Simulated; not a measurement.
# Metal on semiconductor: SiC/WS2/ZrN, part 3 of 5

Is SiC/WS2/ZrN a contact for electrons or for holes? The semiconductor is SiC zinc blende(111), undoped, with its far face capped by hydrogen, and the metal is ZrN rock salt(111), with WS2 3R layers between them (two layers in the relaxed core). After relaxation the nearest pair at the metal is Zr–S at 2.80 Å, at a slant. The common net has a side of 3.097 Å, which strains the semiconductor by +0.0 %, the layer between by -2.3 % and the metal by -4.8 %, against typed lattice constants near PBE's. The first steps treat the bulk crystals alone.

PBE+D3(BJ) DFT, plane waves, PAW files (the session's first sound run).

So far. Step 4 (Relaxing the interfaces): The largest force component on a free atom ends at 0.030 eV/Å. At one or more of this run's solves the program warned of density in the dipole ramp over its bound, where dipole, forces and levels can be off.

### Step 5. The contact's transmission, atomic planes in the barrier 3, gap between the electrodes 7.92 Å

This step: PBE DFT, plane waves, PAW files; ballistic transmission by layer matching between semi-infinite leads.

System of this step: SiC/WS2/ZrN. The cell holds 31 atoms: 7 C, 7 Si, 2 S, 1 W, 7 Zr, 6 N and 1 H. Its edges and angles: a = 3.097 Å, b = 3.097 Å, c = 54.969 Å, α = 90.0°, β = 90.0°, γ = 120.0°. Regions: left electrode, 14 atoms (7 C and 7 Si); barrier, 3 atoms (2 S and 1 W); right electrode, 13 atoms (7 Zr and 6 N). Vacuum lies along c.

The semiconductor is one lead and the metal the other. The lead's open channels mark its band edges against the Fermi level.

input.yaml reads:

```yaml
crystal:
  lattice:
    - [3.097, 0.0, 0.0]
    - [-1.5485, 2.6820806755, 0.0]
    - [0.0, 0.0, 54.9685804979]
  atoms:
    - { symbol: C, position: [0.66666667, 0.33333333, 0.1473569069] }
    - { symbol: Si, position: [0.0, 0.0, 0.1586838946] }
    - { symbol: C, position: [0.0, 0.0, 0.1929712607] }
    - { symbol: Si, position: [0.33333333, 0.66666667, 0.2042982483] }
    - { symbol: C, position: [0.33333333, 0.66666667, 0.2385856144] }
    - { symbol: Si, position: [0.66666667, 0.33333333, 0.2499126021] }
    - { symbol: C, position: [0.66666667, 0.33333333, 0.2841999681] }
    - { symbol: Si, position: [0.0, 0.0, 0.2955269558] }
    - { symbol: C, position: [0.0, 0.0, 0.3298143219] }
    - { symbol: Si, position: [0.33333333, 0.66666667, 0.3411413095] }
    - { symbol: C, position: [0.33333333, 0.66666667, 0.3754286756] }
    - { symbol: Si, position: [0.66666667, 0.33333333, 0.3867556633] }
    - { symbol: C, position: [0.66666667, 0.33333333, 0.4212599427] }
    - { symbol: Si, position: [0.0, 0.0, 0.4318324624] }
    - { symbol: S, position: [0.33333333, 0.66666667, 0.4754412116] }
    - { symbol: W, position: [0.0, 0.0, 0.5052159229] }
    - { symbol: S, position: [0.33333333, 0.66666667, 0.5366957507] }
    - { symbol: Zr, position: [0.66666667, 0.33333333, 0.5759333674] }
    - { symbol: "N", position: [0.0, 0.0, 0.6008545645] }
    - { symbol: Zr, position: [0.33333333, 0.66666667, 0.625080717] }
    - { symbol: "N", position: [0.66666667, 0.33333333, 0.6498380977] }
    - { symbol: Zr, position: [0.0, 0.0, 0.6745954785] }
    - { symbol: "N", position: [0.33333333, 0.66666667, 0.6993528593] }
    - { symbol: Zr, position: [0.66666667, 0.33333333, 0.7241102401] }
    - { symbol: "N", position: [0.0, 0.0, 0.7488676209] }
    - { symbol: Zr, position: [0.33333333, 0.66666667, 0.7736250017] }
    - { symbol: "N", position: [0.66666667, 0.33333333, 0.7983823825] }
    - { symbol: Zr, position: [0.0, 0.0, 0.8231397633] }
    - { symbol: "N", position: [0.33333333, 0.66666667, 0.8478971441] }
    - { symbol: Zr, position: [0.66666667, 0.33333333, 0.8726545249] }
    - { symbol: H, position: [0.66666667, 0.33333333, 0.1273454751] }
kpoints:
  mp_grid: { grid: [12, 12, 1] }
scf:
  occupations: { method: fermi_dirac, width: 0.1 }
  max_iter: 150
hamiltonian:
  xc: pbe
efield:
  axis: 3
  dipole_correction: true
output:
  transmission:
    kmesh: [18, 18]
    e_range: [-2.5, 2.5]
    de: 0.05
    leads: [[5, 7], [23, 25]]
  dos: { projected: true, e_range: [-6, 5], de: 0.05 }
  write_potential: true
  write_density: true
  volumetric_format: npy
  elf: true
```

On the command line:

```sh
dft run input.yaml --threads 4 --pin off --max-ram 16384MiB --backend cpu --events-out ev --progress --plain --runs-dir out
```

Numbers of over 12 decimals in the logs are rounded to 6 here.

What it wrote:

```text
[...]
Crystal: 31 atoms, lattice volume = 456.591 Å³
Basis set: ecut = 420 eV, 8895 PW (Γ)
Bands: 130, of which v1, the nominal top of the filled ones, is band 99 counted from 1 (98 counted from 0)
Symmetry: 6 space group operations
[...]
k-points: 19 of 144 (time reversal used)
[...]
SCF iter   1: F=—  HF=-50025.883073 eV  |F-HF|=—  |Δ(HF+E_count)|=         —  Δρ=1.03e-2  dr2=3.46e1  ethr=1.77e-3  p=-0.143 e·Å  D=-5.66e-2 V/Å  ΔV_dip=3.11 eV  dr2_dipole=8.49e-3  V_vac-E_F(+/−)=5.28/2.24 eV  ⟨swp⟩=8.5  Hψ=12851  notcnv=0  defer=30
[...]
SCF iter  20: F=-50025.452847 eV  HF=-50025.452847 eV  |F-HF|=6.20e-8  |Δ(HF+E_count)|=   2.68e-8  Δρ=1.52e-6  dr2=6.70e-8  ethr=5.08e-11  p=-0.069 e·Å  D=-2.72e-2 V/Å  ΔV_dip=1.50 eV  dr2_dipole=9.98e-9  V_vac-E_F(+/−)=4.46/2.99 eV  ⟨swp⟩=15.4  Hψ=9651  notcnv=0
[...]
SCF 1 converged in 20 iterations: F = -50025.452847 eV  dr2 = 6.70e-8
[...]
transmission: 185 of 1850 steps passed
transmission: 370 of 1850 steps passed
[...]
transmission: 1850 of 1850 steps passed
WARN: The output density's exchange-correlation potential varies sharply where the density is thin. Do not read a vacuum level from v_tot or v_xc, or from such a field of the output density. On a cell that repeats whose density bears no net charge and no dipole along the vacuum's axis use v_es (v_loc + v_h of the components); under efield.dipole_correction with no amplitude use v_es + v_field, which holds any externa [...]
SCF converged after 20 iterations
Free energy (F): -50025.452847 eV
[...]
Internal energy: -50025.190688 eV  (E = F + TS)
E sigma→0 (E₀):  -50025.321768 eV
Entropy (-TS):   -0.262158 eV (-8.457 meV/atom)
Fermi energy:    10.477441 eV
Dipole field:    D = -0.027150 V/Å  (p = -0.068506 e·Å, saw-weighted, corrected)
Work function:   Φ+ = 4.4555 eV (in doubt: plateau slope 1.6e-1 eV/Å)   Φ− = 2.9870 eV
[...]
--- Band table (eV; the first three rows and the last of 19) ---
  k-point 0: bands = [... 95 lower, 9.9035, 10.3110, 10.4455, 10.4455, 10.7571, 10.7571, 10.9295, 11.1216, ... 27 higher]
  k-point 1: bands = [... 95 lower, 9.8389, 10.1033, 10.3801, 10.6259, 10.6720, 10.7806, 10.8551, 11.1154, ... 27 higher]
  k-point 2: bands = [... 95 lower, 9.5385, 9.8797, 10.0860, 10.4377, 10.6972, 10.9415, 11.0254, 11.1902, ... 27 higher]
  k-point 18: bands = [... 95 lower, 10.4415, 10.6043, 10.6343, 11.0557, 11.4718, 11.5160, 11.5205, 11.6511, ... 27 higher]
--- Transmission ---
  basis      : 73 plane waves across, 50 finite elements along
  points     : 37, standing for a mesh of 18 x 18
  energies   : 101 from -2.500000 to 2.500000 eV about the Fermi level, 0.050000 eV apart; the leads are filled to 0.000000 eV, and channels, transmission and decay are at 0.000000 eV
  crystal 0  : C1Si1, at the sites [5, 7], period 2.5074 Å, over 15.04 Å; its Hamiltonian steps by up to 33.1 meV: too much for a lead, lay more layers or, if its atoms are ordered, name the step of that order
    offset         : up to 0.0000 Å between an atom of the period and one for which it stands
    channels       : 0.000000e0 a spin
    conductance    : none, the energies end too early or step too widely for 300 K: set another output.transmission.e_range or a lower de, or, where they end at an eighth of basis.ecutwfc, a higher one
    slowest decay  : 0.0937 /Å at (0.5000, 0.0000)
  crystal 1  : Zr1N1, at the sites [23, 25], period 2.7218 Å, over 14.97 Å; its Hamiltonian steps by up to 42.4 meV: too much for a lead, lay more layers or, if its atoms are ordered, name the step of that order
[...]
channels       : 1.240741e0 a spin
[...]
slowest decay  : 0.4372 /Å at (0.3333, 0.3333)
  junction   : crystal 0 to crystal 1, 16.88 to 39.63 Å
    transmission   : 0.000000e0 a spin
[...]
```

Wall time 2.9 min (4 threads of Arm Neoverse V2, shared host); peak memory 2.4 GiB; 11 min of CPU time.

The column dr2 measures how far the density is from self-consistency, as an energy; F and HF (Harris–Foulkes) agree once it is small.

This step gave:

| Item | Value |
| --- | --- |
| free energy | -50025.4528 eV |
| Fermi energy | 10.48 eV |
| level to which the leads are filled | 0 eV from the Fermi level |
| transmission at the Fermi level (a spin, zone mean) | 0 |
| channels of the lower lead | 0 |
| channels of the upper lead | 1.241 |
| potential step in the lower lead | 33.1 meV |
| potential step in the upper lead | 42.4 meV |

One spin. The transmission, zone mean by energy, zero at the Fermi level:

```
energy (eV)  transmission, zone mean
     -2.400                   0.0268
     -2.200                  0.00500
     -2.000                   5.2e-4
     -1.800                   4.9e-4
     -1.600                   4.0e-4
     -1.400                        0
     -1.200                        0
     -1.000                        0
     -0.800                        0
     -0.600                        0
     -0.400                        0
     -0.200                        0
      0.000                        0
      0.200                   1.4e-5
      0.400                   0.0117
      0.600                  0.00510
      0.800                  0.00344
      1.000                  0.00278
      1.200                  0.00620
      1.400                   0.0156
      1.600                   0.0768
      1.800                    0.178
      2.000                    0.220
      2.150                    0.244
      2.200                    0.217
      2.400                    0.210
```

One spin. Open channels, zone mean against energy, zero at the Fermi level:

```csv
energy (eV),lower lead,upper lead
-2.50,1.39,0.231
-2.35,1.18,0.231
-2.25,0.991,0.287
-2.10,0.806,0.380
-1.95,0.620,0.417
-1.80,0.472,0.454
-1.70,0.435,0.491
-1.55,0.287,0.583
-1.40,0.157,0.657
-1.30,0.102,0.694
-1.15,0,0.735
-1.00,0,0.809
-0.90,0,0.901
-0.75,0,0.957
-0.60,0,1.03
-0.45,0,1.03
-0.35,0,1.05
-0.20,0,1.09
-0.05,0,1.17
0.00,0,1.24
0.05,0,1.24
0.20,0.00926,1.35
0.35,0.0648,1.5
0.45,0.0648,1.48
0.60,0.120,1.52
0.75,0.120,1.61
0.90,0.176,1.61
1.00,0.176,1.63
1.15,0.213,1.56
1.30,0.306,1.72
1.40,0.306,1.65
1.55,0.343,1.78
1.70,0.398,1.69
1.80,0.472,1.69
1.95,0.528,1.77
2.10,0.528,1.90
2.25,0.602,2.01
2.35,0.602,2.03
2.50,0.676,2.00
```

Projected DOS an atom over height of the atomic layer and energy from the Fermi level. Layers: H C Si C Si C Si C Si C Si C Si C Si S W S Zr N Zr N Zr N Zr N Zr N Zr N Zr; projections on atoms miss part of the total, and the computed bands can run out at the top of the range; a column is the mean of 2 neighbouring layers, the last of those left over.

Ten even steps from '_' (0.00 states/eV) to '@' (1.72 states/eV), each cell a mean:
```
__________________::::::::::....
__................==============
................::======++==++@@
__............::--====------==##
____________..::::::==========%%
______________..++----::::::--##
______________::++----::::::--++
______________..==::--::::::--==
______________..==::....::....--
______________..--==....::....@@
______________::::::__........@@
________________..--..........**
__________________::..__..__..==
............____....________..::
..::::::::......==______________
::--------::::..--______________
..--::::----::::--______________
::--::--::--------..::::::::..__
..--------::----==----====----::
..::::::::::::--==####%%%%%%%%--
....::::::::::----**##******%%::
::......::..::::::==========++..
```
Columns: height of the atomic layer (Å) from 7.55 to 48.0 (not evenly spaced); rows upwards: energy from the Fermi level (eV) from -6 to 5.

Valence density in the ca plane at fractional y = 0.333, with atoms of C and Si and Zr and N and H within 0.2 Å of it. It is the smooth field of the valence electrons, not physical close to the nuclei.

Ten even steps from '0' (0.0 e/Å³) to '9' (3.9 e/Å³), each cell a mean:
```
00000000000000000002441000000012210000000134
00000000000000000027995100000136731000001599
00000000000000000039897100000148841000001698
00000000000000000026994100000136631000001489
00000000000000000002331000000011110000000133
00000111111101110000000011111100001110110000
00001111122111110000000111122100001221111000
00000111111101110000000010011000001110010000
```
Columns run along c (16.0 Å, from fractional 0.44 to 0.73 of the cell), rows up along a (3.1 Å). Atoms in or near the plane, at fractional coordinates: Zr at (0.58, 0.67), N at (0.65, 0.67), Zr at (0.72, 0.67).

ELF in the ca plane at fractional y = 0.333, with atoms of C and Si and Zr and N and H within 0.2 Å of it. It is the smooth field of the valence electrons, not physical close to the nuclei.

Values, 5 rows by 16 columns, each cell a mean:
```
0.16 0.33 0.20 0.39 0.48 0.61 0.74 0.48 0.13 0.32 0.27 0.29 0.31 0.23 0.56 0.50
0.11 0.06 0.06 0.21 0.23 0.79 0.35 0.42 0.03 0.06 0.30 0.39 0.08 0.13 0.60 0.59
0.16 0.32 0.20 0.40 0.47 0.61 0.72 0.47 0.14 0.32 0.28 0.29 0.32 0.24 0.56 0.50
0.40 0.80 0.48 0.51 0.64 0.22 0.52 0.45 0.42 0.75 0.35 0.27 0.70 0.56 0.20 0.28
0.41 0.81 0.48 0.51 0.64 0.20 0.51 0.45 0.43 0.77 0.35 0.28 0.71 0.57 0.19 0.28
```
Columns run along c (16.0 Å, from fractional 0.31 to 0.60 of the cell), rows up along a (3.1 Å). Atoms in or near the plane, at fractional coordinates: Si at (0.39, 0.67), C at (0.42, 0.67), Zr at (0.58, 0.67).

Electrostatic potential energy in the ca plane at fractional y = 0.333, with atoms of C and Si and Zr and N and H within 0.2 Å of it. With pseudopotentials it is smooth inside the atoms' cores, unlike the true potential.

Values in eV, 5 rows by 16 columns, each cell a mean:
```
 12  11  10   7 -21   2  -8   9  13  11   8   8  10   8 -21 -19
 13  12  11   0 -48 -11 -44   8  13  13  12  11  12   7 -39 -37
 12  11  10   6 -22   2 -10   9  13  11   9   8  10   8 -22 -19
  9   5   5  10   7  11   6   5  10   3   0  -3   4   7   5   6
  9   5   5  10   8  11   5   4  10   4  -1  -4   4   7   6   6
```
Columns run along c (16.0 Å, from fractional 0.31 to 0.60 of the cell; values clipped at the 3rd and 97th percentile), rows up along a (3.1 Å). Atoms in or near the plane, at fractional coordinates: Si at (0.39, 0.67), C at (0.42, 0.67), Zr at (0.58, 0.67).

The semiconductor's channels close between -1.20 and +0.15 eV. In the worse lead the potential repeats within 42 meV, which the program flags as too much for a lead, so the metal lead, which has this step, is on the short side. At one or more of this run's solves the program warned of density in the dipole ramp over its bound, where dipole, forces and levels can be off.

(Part 3 of 5 ends here.)

[Logs are printed without paths, hosts, clocks, repeated set-up lines and the standing remarks that a program may print on its own settings, such as how far it seeks lower states.]

[Hosts, paths, dates, database ids (printed as entryN), source tags and the programs' standing remarks are cut or masked in the printed files.]
